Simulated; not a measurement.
# What BaH2 (model cell, started as rutile) distorts into

Wanted: the energy along a soft mode of BaH2 (model cell, started as rutile) and the structure at the end.

Program: an electronic-structure code. Level of theory: DFT PBEsol, scalar-relativistic, plane waves, PAW. Results are calculated unless marked as measured.

The structure was built from a prototype and need not be the compound's stable phase.

### Step 1. Set-up

It takes space group P4_2/mnm (No. 136, tetragonal). The conventional cell has a = 5.768 Å, b = 5.768 Å, c = 4.349 Å, α = 90.00°, β = 90.00°, γ = 90.00°. Ba has 6 H at 2.60 to 2.63 Å nearest. H has 3 Ba at 2.60 to 2.63 Å nearest. Farther neighbours are not listed.

### Step 2. Phonons on a q mesh

The cell comes from relaxations at this level that are not shown. The mesh has a single point along some directions, so zone-edge points there are not solved. Linear response on a 1×1×2 q mesh gives force constants as far as a supercell of that size would.

File input.yaml:

```yaml
crystal:
  lattice:
    - [5.7680838201, 0.0, 0.0]
    - [0.0, 5.7680838201, 0.0]
    - [0.0, 0.0, 4.3488321063]
  atoms:
    - { symbol: Ba, position: [0.0, 0.0, 0.0] }
    - { symbol: Ba, position: [0.5, 0.5, 0.5] }
    - { symbol: H, position: [0.318651767, 0.318651767, 0.0] }
    - { symbol: H, position: [0.681348233, 0.681348233, 0.0] }
    - { symbol: H, position: [0.818651767, 0.181348233, 0.5] }
    - { symbol: H, position: [0.181348233, 0.818651767, 0.5] }
kpoints:
  mp_grid: { grid: [4, 4, 6] }
hamiltonian:
  xc: pbesol
scf:
  occupations: { method: fixed }
output:
  eigenvalues: true
phonons:
  method: dfpt
  dielectric: true
  rigid_motions: translations
  raman: true
  qmesh: [1, 1, 2]
  temperatures: { t_max: 1000, t_step: 50 }
  qpath:
    path:
      - [[0.0, 0.0, 0.0], [0.0, 0.5, 0.0], [0.5, 0.5, 0.0], [0.0, 0.0, 0.0], [0.0, 0.0, 0.5], [0.0, 0.5, 0.5], [0.5, 0.5, 0.5], [0.0, 0.0, 0.5]]
      - [[0.0, 0.5, 0.0], [0.0, 0.5, 0.5]]
      - [[0.5, 0.5, 0.0], [0.5, 0.5, 0.5]]
    npoints: 10
```

On the command line:

```console
dft run input.yaml --threads 8 --pin off --max-ram 14336MiB --backend cpu --events-out ev --progress --plain --runs-dir out
```

Numbers of over 12 decimals in the logs are rounded to 6 here.

What it wrote:

```text
Warning: phonons: the dynamical matrix that this run interpolates holds no multipole term above the dipole-dipole one, and a site of this crystal is no centre of inversion, so its interpolated transverse optical and acoustic branches and sound speeds can stay off near Gamma, and the density of states and the thermodynamics with them. What a run solves at a wave vector of phonons.qpoints, Gamma apart, where the deck admits one, is free of this, and under fd what a larger phonons.supercell samples
Engine: dft, aarch64-unknown-linux-gnu
Pseudopotentials: kind: paw
Pseudopotential: Ba, paw, valence charge 10, recommended cutoff 420 eV (normal), Ba.paw
Pseudopotential: H, paw, valence charge 1, recommended cutoff 420 eV (normal), H.paw
Functional definition: PBEsol
  exchange = pbesol_x
  correlation = pbesol_c
Crystal: 6 atoms, lattice volume = 144.689 Å³
Basis set: ecut = 420 eV, 2835 PW (Γ), exchange–correlation on 80×80×60 points (8 copies of the dense FFT grid, shifted against one another)
Bands: 18, of which v1, the nominal top of the filled ones, is band 12 counted from 1 (11 counted from 0)
Symmetry: 16 space group operations
k-points: 52 of 96 (irreducible under 1 space group operation, time reversal used)
Non-local potential: Ba, projectors of the file, l = 0: 3, l = 1: 2, l = 2: 2, l = 3: 2
Non-local potential: H, projectors of the file, l = 0: 2, l = 1: 1
PAW form: soft (Blöchl's): semilocal exchange-correlation on the pseudo side does not see the compensation charge
PAW frozen core: Ba, regenerated for the run's functional, and the local potential with it (the file was generated under x = pbe(κ = 0.804, μ = 0.219515), c = pbe(β = 0.066725))
PAW one-centre angular grid: Ba, 194 points (default); XC on 64 Gauss nodes
PAW one-centre angular grid: H, 110 points (default); XC on 64 Gauss nodes
Initial density: superposition of atomic densities (neutral atoms: chi_scale 0, normalization atom), corrected by the library's trained network
Initial wavefunctions: pseudopotential atomic-orbital guess
Functional: x = pbesol(κ = 0.804, μ = 0.123457), c = pbesol(β = 0.046)
SCF iter   1: F=—  HF=-11789.781606 eV  |F-HF|=—  |Δ(HF+E_count)|=         —  Δρ=3.68e-3  dr2=1.77e-2  ethr=1.77e-3  ⟨swp⟩=5.0  Hψ=4532  notcnv=0  defer=192
preconditioner: auto → Resta (q_TF=auto, 2.022 Å⁻¹)  ε∞=2.5  [insulator: Δε(μ)=1.592 eV  Ē_g=11.442 eV  n_scr=18 (ndim 8)  ℏωp=13.8 eV  f_vac=0.000  ε∞_Penn≈2.5]
SCF iter   2: F=—  HF=-11789.777428 eV  |F-HF|=—  |Δ(HF+E_count)|=   4.18e-3  Δρ=1.47e-3  dr2=3.17e-3  ethr=7.35e-5  ⟨swp⟩=2.8  Hψ=1874  notcnv=0  defer=208
SCF iter   3: F=—  HF=-11789.777201 eV  |F-HF|=—  |Δ(HF+E_count)|=   2.27e-4  Δρ=2.06e-4  dr2=1.16e-4  ethr=1.32e-5  ⟨swp⟩=2.2  Hψ=1173  notcnv=0  defer=208
SCF iter   4: F=—  HF=-11789.777283 eV  |F-HF|=—  |Δ(HF+E_count)|=   8.25e-5  Δρ=5.16e-5  dr2=4.20e-6  ethr=4.82e-7  ⟨swp⟩=2.4  Hψ=1392  notcnv=0  defer=206
SCF iter   5: F=—  HF=-11789.777287 eV  |F-HF|=—  |Δ(HF+E_count)|=   3.63e-6  Δρ=1.42e-5  dr2=3.57e-7  ethr=1.75e-8  ⟨swp⟩=3.0  Hψ=1494  notcnv=0  defer=125
SCF iter   6: F=—  HF=-11789.777288 eV  |F-HF|=—  |Δ(HF+E_count)|=   9.53e-7  Δρ=2.40e-6  dr2=1.22e-8  ethr=1.49e-9  ⟨swp⟩=2.9  Hψ=1348  notcnv=0  defer=116
SCF iter   7: F=—  HF=-11789.777288 eV  |F-HF|=—  |Δ(HF+E_count)|=   3.03e-8  Δρ=5.55e-7  dr2=3.81e-10  ethr=5.08e-11  ⟨swp⟩=2.7  Hψ=1309  notcnv=0  defer=116
SCF iter   8: F=-11789.777288 eV  HF=-11789.777288 eV  |F-HF|=5.46e-12  |Δ(HF+E_count)|=  7.11e-10  Δρ=7.99e-8  dr2=7.04e-12  ethr=1.00e-12  ⟨swp⟩=13.1  Hψ=7464  notcnv=0
SCF 1 converged in 8 iterations: F = -11789.777288 eV  dr2 = 7.04e-12
  greatest PAW one-centre occupation: 0.956 electrons in one spin orbital (limit 2), on the Ba atom at site 1 (counted from 0), in its partial waves of l = 0
DFPT response loops at Γ: preconditioner auto → Resta (q_TF=auto, 2.022 Å⁻¹)  ε∞=6.0 (no band partly filled); β = 1.00, the filter's whole step (`scf.mixing.beta` (0.50) is not read by the response loops at its default; to damp them type it under 1.00, their step now; it binds the ground state too); Broyden in place of MSR1
── the response to a field inside a basis, on 6×6×8 k-points: an SCF that follows is theirs, and a resumed run solves both again ──
Bands: 13, of which v1, the nominal top of the filled ones, is band 12 counted from 1 (11 counted from 0)
k-points: 24 of 288
Initial density: handed on by an earlier stage of this run
Initial wavefunctions: pseudopotential atomic-orbital guess (no wavefunctions were taken with the density)
Eigensolver: Dense (24 Hₖ)
SCF iter   1: F=—  HF=-11789.775867 eV  |F-HF|=—  |Δ(HF+E_count)|=         —  Δρ=1.47e-4  dr2=7.45e-6  ethr=1.00e-1
preconditioner: auto → Resta (q_TF=auto, 2.022 Å⁻¹)  ε∞=2.9  [insulator: Δε(μ)=1.894 eV  Ē_g=10.034 eV  n_scr=18 (ndim 8)  ℏωp=13.8 eV  f_vac=0.000  ε∞_Penn≈2.9]
SCF iter   2: F=—  HF=-11789.775872 eV  |F-HF|=—  |Δ(HF+E_count)|=   4.81e-6  Δρ=7.43e-5  dr2=1.86e-6  ethr=3.10e-8
SCF iter   3: F=—  HF=-11789.775875 eV  |F-HF|=—  |Δ(HF+E_count)|=   2.25e-6  Δρ=6.51e-6  dr2=4.37e-8  ethr=7.77e-9
SCF iter   4: F=—  HF=-11789.775875 eV  |F-HF|=—  |Δ(HF+E_count)|=   3.79e-8  Δρ=7.32e-7  dr2=1.15e-9  ethr=1.82e-10
SCF iter   5: F=-11789.775875 eV  HF=-11789.775875 eV  |F-HF|=9.09e-11  |Δ(HF+E_count)|=   2.18e-9  Δρ=1.39e-7  dr2=5.62e-11  ethr=4.77e-12
SCF 1 converged in 5 iterations: F = -11789.775875 eV  dr2 = 5.62e-11
DFPT response loops at Γ: preconditioner auto → Resta (q_TF=auto, 2.022 Å⁻¹)  ε∞=5.6 (no band partly filled); β = 1.00, the filter's whole step (`scf.mixing.beta` (0.50) is not read by the response loops at its default; to damp them type it under 1.00, their step now; it binds the ground state too); Broyden in place of MSR1
DFPT response loops at Γ: mixed as the last ones told, above
WARN: field response: ε∞ stands inside a basis, on 6×6×8 points; the force constants stand on the 4×4×6 k-mesh, whose period is 13.55 times the interband length at k = (0.0000, 0.0000, 0.0000), direct gap 1.655 eV, under 14: take them and everything formed from them as unconverged, and compare with a denser kpoints.mp_grid
NSCF: frozen V_eff on 24 k-points
NSCF: frozen V_eff on 80 k-points
DFPT response loops at q = (0, 0, -0.5) (fractional): preconditioner auto → Resta (q_TF=auto, 2.022 Å⁻¹)  ε∞=6.0 (no band partly filled); β = 1.00, the filter's whole step (`scf.mixing.beta` (0.50) is not read by the response loops at its default; to damp them type it under 1.00, their step now; it binds the ground state too); Broyden in place of MSR1
SCF converged after 8 iterations
Free energy (F): -11789.777288 eV
[...]
Γ frequencies (cm⁻¹): -187.34 -187.34 -140.86 0.00 0.00 0.00 60.85 115.21 115.21 518.37 617.61 673.55 762.53 762.53 781.97 781.97 924.62 1028.88
  ε∞ (high-frequency dielectric tensor):
        3.416648     0.000000     0.000000
        0.000000     3.416648     0.000000
        0.000000     0.000000     3.702893
  softest optical mode at Γ: -187.34 cm⁻¹; the repairs (sum rule, projections) moved no ω² at Γ by more than (1.60 cm⁻¹)²
  Born effective charges Z* (e; rows j = field, columns β = displacement):
    site 0:
         2.12463    0.02960    0.00000
         0.02960    2.12463    0.00000
         0.00000    0.00000    2.40475
    site 1:
         2.12463   -0.02960    0.00000
        -0.02960    2.12463    0.00000
         0.00000    0.00000    2.40475
    site 2:
        -1.06231   -0.18336    0.00000
        -0.18336   -1.06231    0.00000
         0.00000    0.00000   -1.20238
    site 3:
        -1.06231   -0.18336    0.00000
        -0.18336   -1.06231    0.00000
         0.00000    0.00000   -1.20238
    site 4:
        -1.06231    0.18336    0.00000
         0.18336   -1.06231    0.00000
         0.00000    0.00000   -1.20238
    site 5:
        -1.06231    0.18336    0.00000
         0.18336   -1.06231    0.00000
         0.00000    0.00000   -1.20238
  Z* charge neutrality: 2.279e-4 e pre-enforcement
  solved inside a basis spanned on kpoints, on 6×6×8 k-points: ε∞ is read to err by 1.1e-2, Z* by 1.1e-2 e (field_mesh: kpoints solves on kpoints); Z* is corrected for what the basis lacks
  Raman tensors (in the event stream and the table raman_tensors.tsv): an entry may err by 5.5e-2 Å², one of the second-order susceptibility by 1.4e-19 pm/V (basis, points and sum rule); their sum over the sites missed zero by 6.661e-16 Å² ahead of its enforcement
  optical modes at Γ without the LO–TO term, one row a degenerate level:
      ω (cm⁻¹)  modes    IR ((D/Å)²/amu)  static Raman (Å⁴/amu)  depolarisation
       -187.34      2            75.3249                 0.0000               —
       -140.86      1             0.0000                 6.4786           0.750
         60.85      1             0.0000                 0.0000               —
        115.21      2             9.2918                 0.0000               —
        518.37      1             0.0000                 0.0000               —
        617.61      1           134.2986                 0.0000               —
        673.55      1             0.0000                 0.0000               —
        762.53      2           131.2055                 0.0000               —
        781.97      2             0.0000               237.2996           0.750
        924.62      1             0.0000               167.7458           0.692
       1028.88      1             0.0000                95.2912           0.750
  optical modes at Γ + LO–TO along q̂ = [1.0000, 0.0000, 0.0000]:
      ω (cm⁻¹)  modes    IR ((D/Å)²/amu)  static Raman (Å⁴/amu)  depolarisation
       -187.34      1            37.6624                 0.0000               —
       -140.86      1             0.0000                 6.4786           0.750
         60.85      1             0.0000                 0.0000               —
         73.08      1             0.5534                 0.0000               —
        115.21      1             4.6459                 0.0000               —
        298.26      1            15.2236                 0.0000               —
        518.37      1             0.0000                 0.0000               —
        617.61      1           134.2986                 0.0000               —
        673.55      1             0.0000                 0.0000               —
        762.53      1            65.6028                 0.0000               —
        781.97      2             0.0000               237.2996           0.750
        924.62      1             0.0000               167.7458           0.692
        964.84      1            92.1341                 0.0000               —
       1028.88      1             0.0000                95.2912           0.750
  optical modes at Γ + LO–TO along q̂ = [0.0000, 1.0000, 0.0000]:
      ω (cm⁻¹)  modes    IR ((D/Å)²/amu)  static Raman (Å⁴/amu)  depolarisation
       -187.34      1            37.6624                 0.0000               —
       -140.86      1             0.0000                 6.4786           0.750
         60.85      1             0.0000                 0.0000               —
         73.08      1             0.5534                 0.0000               —
        115.21      1             4.6459                 0.0000               —
        298.26      1            15.2236                 0.0000               —
        518.37      1             0.0000                 0.0000               —
        617.61      1           134.2986                 0.0000               —
        673.55      1             0.0000                 0.0000               —
        762.53      1            65.6028                 0.0000               —
        781.97      2             0.0000               237.2996           0.750
        924.62      1             0.0000               167.7458           0.692
        964.84      1            92.1341                 0.0000               —
       1028.88      1             0.0000                95.2912           0.750
  optical modes at Γ + LO–TO along q̂ = [0.0000, 0.0000, 1.0000]:
      ω (cm⁻¹)  modes    IR ((D/Å)²/amu)  static Raman (Å⁴/amu)  depolarisation
       -187.34      2            75.3249                 0.0000               —
       -140.86      1             0.0000                 6.4786           0.750
         60.85      1             0.0000                 0.0000               —
        115.21      2             9.2918                 0.0000               —
        518.37      1             0.0000                 0.0000               —
        673.55      1             0.0000                 0.0000               —
        762.53      2           131.2055                 0.0000               —
        781.97      2             0.0000               237.2996           0.750
        924.62      1             0.0000               167.7458           0.692
        957.12      1           134.2986                 0.0000               —
       1028.88      1             0.0000                95.2912           0.750
--- Phonons (arbitrary-q DFPT): 2 irreducible q on the 1×1×2 mesh ---
  q = [0.0000, 0.0000, 0.0000] (star 1, of the zone-centre solve; hermiticity 1.63e-7, symmetrization 6.22e-8): -187.34 -187.34 -140.86 -0.00 -0.00 0.00 60.85 115.21 115.21 518.37 617.61 673.55 762.53 762.53 781.97 781.97 924.62 1028.88
  q = [0.0000, 0.0000, -0.5000] (star 1, 4 solved perturbations in 136 linear systems a pass and spin channel, the states on 40 of 96 k-point pairs; hermiticity 4.53e-8, symmetrization 3.13e-14): -101.51 -101.51 61.73 61.73 112.88 112.88 174.93 174.93 275.92 275.92 689.99 689.99 807.14 807.14 856.56 856.56 957.58 957.58
  sum rule: each row above includes the acoustic sum rule's correction from the zone centre's row sums; it moved no ω² by more than (0.91 cm⁻¹)²
  mesh force constants: q→R imaginary residual 0.00e0; ASR residual 6.312e-5 → 0.000e0 eV/Å²; symmetrization residual 1.554e-15 eV/Å²
  interpolated dispersion: 94 rows × 18 modes
  density of states and harmonic sums: on the 11×11×14 q-mesh, interpolated from the force constants of a 1×1×2 supercell (with the dipole–dipole term)
  largest difference from the sums on the solved wave vectors: F 5.11e-1 eV, S 7.14e-4 and C_V 1.97e-4 eV/K
  zero-point energy: 0.481672 eV/cell   skipped modes (ω ≤ 0): 295, of them read as no rigid motion or as one in doubt: 292 (1.683e0 modes/cell left out, lowest -199.77 cm⁻¹)   left out of the sums: 9.36e-2 of the cell's modes: C_V's classical limit lies that fraction below 3 k_B per atom; for a crystal, a wire or a layer, F and S can be off by more, and a phonons.interpolated_qmesh denser along its periods is the remedy for the sampling
[key lines of the parts left out:]
Fermi energy:    3.038740 eV
```

Elapsed: 64 s, on 8 threads of Arm Neoverse V2, shared host; peak memory 2 GiB.

Reading the cycles: dr2 is the Hartree energy of the density residual (eV), the measure of convergence; HF is the Harris–Foulkes estimate of the energy, which meets the free energy F at convergence.

Numbers from this step:

* gap on the k-mesh: 1.655 eV
* volume per atom: 24.11 Å³
* sum-rule residual before enforcement: 6.31e-5 eV/Å²
* miss of the charge sum rule: 2.28e-4 e
* estimated error of the dielectric tensor: 0.01087
* estimated error of the Born charges: 0.01079 e
* point group: 4/mmm
* highest optical mode at the zone centre (no LO-TO term): 1029 cm⁻¹
* lowest optical zone-centre mode: -187.3 cm⁻¹
* mean high-frequency dielectric constant: 3.512
* largest Born charge (third of the trace): 2.218 e
* top of the zone-centre spectrum with the field: 1029 cm⁻¹
* lowest mode on the q mesh (acoustic modes at Γ apart): -187.3 cm⁻¹
* highest frequency at a solved wavevector (no LO-TO term at Γ): 1029 cm⁻¹

Frequencies (cm⁻¹) solved at each irreducible wavevector; negative means imaginary. Frequencies by wavevector, by row:

| q in reciprocal lattice units | star | mode 1 | mode 2 | mode 3 | mode 4 | mode 16 | mode 17 | mode 18 |
| --- | --- | --- | --- | --- | --- | --- | --- | --- |
| 0 0 0 | 1 | -187.3 | -187.3 | -140.9 | 0 | 782 | 924.6 | 1029 |
| 0 0 -0.5 | 1 | -101.5 | -101.5 | 61.7 | 61.7 | 856.6 | 957.6 | 957.6 |

Symmetry leaves 2 wavevectors to solve. The lowest mode among them, the acoustic zeros apart, lies at Γ and is imaginary, 187.3i cm⁻¹, so the energy falls along it.

The log warns of the k mesh: “the force constants stand on the 4×4×6 k-mesh, whose period is 13.55 times the interband length at k = (0.0000, 0.0000, 0.0000), direct gap 1.655 eV, under 14: take them and everything formed from them as unconverged”.

### Step 3. The mode frozen in, largest atomic shift 0 Å

The mode followed lies at Γ with frequency 187.3i cm⁻¹ and is 2-fold degenerate, the softest among the wavevectors solved. At small amplitude the distorted cell has space group no. 38 by a symmetry search on the positions. The undistorted cell that holds it gives the zero of energy on the same k mesh.

input.yaml, the sections that differ from step 2:

```yaml
scf:
  occupations: { method: gaussian, width: 0.02 }
output:
  forces: true
  stress: true
  eigenvalues: true
# crystal, kpoints, hamiltonian: as in step 2
# phonons: removed
```

What it wrote:

```text
[...]
Crystal: 6 atoms, lattice volume = 144.689 Å³
Basis set: ecut = 420 eV, 2835 PW (Γ), exchange–correlation on 80×80×60 points (8 copies of the dense FFT grid, shifted against one another)
Bands: 18, of which v1, the nominal top of the filled ones, is band 12 counted from 1 (11 counted from 0)
Symmetry: 16 space group operations
[...]
k-points: 24 of 96
[...]
k-point 0: bands = [... 8 lower, 0.0849, 1.1983, 3.0387, 3.0387, 4.6940, 5.6142, 6.5164, 7.5835, ... 1 higher]
  k-point 1: bands = [... 8 lower, 0.4149, 1.4584, 2.7347, 2.7347, 4.8871, 5.8916, 6.8636, 7.1834, ... 1 higher]
  k-point 2: bands = [... 8 lower, 1.1822, 1.9082, 2.2315, 2.2315, 5.4570, 6.3760, 6.5307, 6.5307, ... 1 higher]
  k-point 23: bands = [... 8 lower, 1.7848, 1.7848, 2.2088, 2.2088, 5.4614, 5.4614, 7.1222, 7.1222, ... 1 higher]
[key lines of the parts left out:]
SCF converged after 6 iterations
Free energy (F): -11789.777288 eV
Fermi energy:    3.866437 eV
P = ⅓ Tr σ = -0.0030 GPa (-0.030 kbar)
```

Elapsed: 0.63 s, on 8 threads; peak memory 0.49 GiB; 3.6 s of CPU time.

Numbers from this step:

* pressure: -0.003039 GPa
* energy from the undistorted cell: 0 meV/atom

At this level the gap is 1.66 eV on the k-mesh of the self-consistent run, which can miss the band edges.

[end of part 1 of 3]

[Logs are printed without paths, hosts, clocks, repeated set-up lines and the standing remarks that a program may print on its own settings, such as how far it seeks lower states.]

[Hosts, paths, dates, database ids (printed as entryN), source tags and the programs' standing remarks are cut or masked in the printed files.]
